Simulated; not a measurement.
2H-WSTe monolayer in a perpendicular field. The cell holds 3 atoms: 1 Te, 1 W and 1 S. Cell: a = 3.330 Å, b = 3.330 Å, c = 21.406 Å, α = 90.0°, β = 90.0°, γ = 120.0°. Vacuum lies along c. The calculation used plane-wave DFT, PBE-D3(BJ), built-in PAW (and 1 further level or step), with cutoff 420 eV, 18×18×1 k-mesh, smearing width 0.02585 eV, 1 layers, stack 2H-WSTe monolayer in one of its runs. The gap without field is 1.32 eV. The ionisation energy, upper face is 5.76 eV, the electron affinity, upper face is 4.43 eV and the step between the vacuum levels is 1.43 eV. The equivalent conductor thickness, atoms held is 5.73 Å. It took 4 runs, 72 s in all on 2 threads of Intel Xeon Platinum 8488C (Sapphire Rapids), shared host (the runs of this entry). The induced dipole equals that of a perfect conductor 5.73 Å thick, while the outer atoms lie 3.41 Å apart; an out-of-plane ε follows only once a thickness t is chosen, by 1 − 1/ε = 5.73 Å / t. The two faces differ: the vacuum level above lies 1.43 eV higher than the one below. The program's warnings: xc potential rough in thin density. Semilocal functionals give gaps that are too small, and excitons are not included. Spin-orbit coupling is left out, which matters for the bands of elements this heavy.

Ti2CS2 MXene monolayer in a perpendicular field. The cell holds 5 atoms: 2 S, 2 Ti and 1 C. Its edges and angles: a = 3.161 Å, b = 3.161 Å, c = 23.515 Å, α = 90.0°, β = 90.0°, γ = 120.0°. Vacuum lies along c. The calculation used plane-wave DFT, PBE-D3(BJ), built-in PAW (and 1 further level or step), with cutoff 420 eV, 18×18×1 k-mesh, smearing width 0.02585 eV, 1 layers, stack Ti2CS2 MXene monolayer in one of its runs. The gap without field is none and the work function, upper face is 6.09 eV. The equivalent conductor thickness, atoms held is 7.50 Å. It took 4 runs, 1.7 min in all on 2 threads of Intel Xeon Platinum 8488C (Sapphire Rapids), shared host (the runs of this entry). The induced dipole equals that of a perfect conductor 7.50 Å thick, while the outer atoms lie 5.51 Å apart. There is no gap over 0.03 eV, with or without the field. The program's warnings: xc potential rough in thin density. The first relaxation ran with spin and lost its moment, and the later runs have none; other magnetic states were not tried. The MXene's terminations sit over the metal atoms of its far layer; the site over carbon or nitrogen, which some compounds prefer, was not run.

```xyz
5
Lattice="3.1614 0.0000 0.0000 -1.5807 2.7378 0.0000 0.0000 0.0000 23.5148" Properties=species:S:1:pos:R:3
S     0.0000    1.8252    9.0000
Ti    1.5807    0.9126   10.5491
C     0.0000    0.0000   11.7574
Ti    0.0000    1.8252   12.9657
S     1.5807    0.9126   14.5148
```

[Logs are printed without paths, hosts, clocks, repeated set-up lines and the standing remarks that a program may print on its own settings, such as how far it seeks lower states.]

[Hosts, paths, dates, database ids (printed as entryN), source tags and the programs' standing remarks are cut or masked in the printed files.]

[Maps of the electrostatic potential energy from the program leave out the sawtooth potential of an applied field or a dipole correction, so their vacuum need not be flat; planar profiles and work functions include it.]
